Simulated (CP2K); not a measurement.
Consider pyridinium at its PBE geometry (Å).

```xyz
12

C     1.3940   -0.0097    0.0310
C     0.7027    1.2075    0.0225
C    -0.6826    1.1986   -0.0109
N    -1.3328    0.0101   -0.0345
C    -0.6982   -1.1886   -0.0234
C     0.6867   -1.2175    0.0097
H     2.4832   -0.0168    0.0563
H     1.2287    2.1596    0.0408
H    -1.3003    2.0937   -0.0172
H    -2.3547    0.0156   -0.0537
H    -1.3271   -2.0760   -0.0388
H     1.2004   -2.1766    0.0183
```

Method: CP2K XAS_TDP, all-electron GAPW, PBEh(45%), aug-cc-pVDZ, TDA, GW2X-corrected core level, no relativity.

Question: Predict the bright core excitations at the C K edge.

Leading lines: C1 286.56 eV, C2 287.33 eV and C3 287.58 eV. The leading line of an atom is its first one with 35 % of the strongest within 2.5 eV of its lowest line over the strength cut. Core ionisation energies at this level: C2 297.84, C3 299.21 and C1 298.24 eV.

The first six lines of each atom with a strength over 0.0015:

| atom | energy (eV) | states | strength, one atom | above the computed threshold |
| --- | --- | --- | --- | --- |
| C1 (bonded to 2 C and H) | 286.56 | 1 | 0.0562 |  |
|  | 292.30 | 1 | 0.0106 |  |
|  | 293.13 | 1 | 0.0095 |  |
|  | 293.47 | 1 | 0.0137 |  |
|  | 294.20 | 1 | 0.0020 |  |
|  | 294.31 | 1 | 0.0031 |  |
| C2 (bonded to 2 C and H), 2 alike | 287.33 | 1 | 0.0501 |  |
|  | 288.14 | 1 | 0.0025 |  |
|  | 291.79 | 1 | 0.0100 |  |
|  | 292.70 | 1 | 0.0087 |  |
|  | 293.24 | 1 | 0.0116 |  |
|  | 293.76 | 1 | 0.0023 |  |
| C3 (bonded to C, N and H), 2 alike | 287.58 | 1 | 0.0568 |  |
|  | 290.35 | 1 | 0.0030 |  |
|  | 292.51 | 1 | 0.0163 |  |
|  | 293.98 | 1 | 0.0074 |  |
|  | 294.71 | 1 | 0.0122 |  |
|  | 294.88 | 1 | 0.0032 |  |

Lines are vertical, at one geometry, with no vibrational structure. GW2X ionisation energies and lines can be off by 1 to 2 eV either way, and a good line position may hide errors that cancel. These values hold no scalar relativity, about 0.1 eV for C 1s. Rydberg lines, and the discretised continuum above threshold, depend on the basis and the box. The ion (charge +1) is isolated, with no counter-ion or solvent.

Cost of the run (CP2K, core-level spectrum, PBEh(45%), all-electron, C5H6N, 12 atoms, charge +1, basis aug-cc-pVDZ): 23 s of wall time on 4 threads of Arm Neoverse V1, shared host.

[Banner, clock and machine lines of the logs are left out without a mark of their own.]

[Logs are printed without paths, hosts, clocks, repeated set-up lines and the standing remarks that a program may print on its own settings, such as how far it seeks lower states.]

[Hosts, paths, dates, database ids (printed as entryN), source tags and the programs' standing remarks are cut or masked in the printed files.]
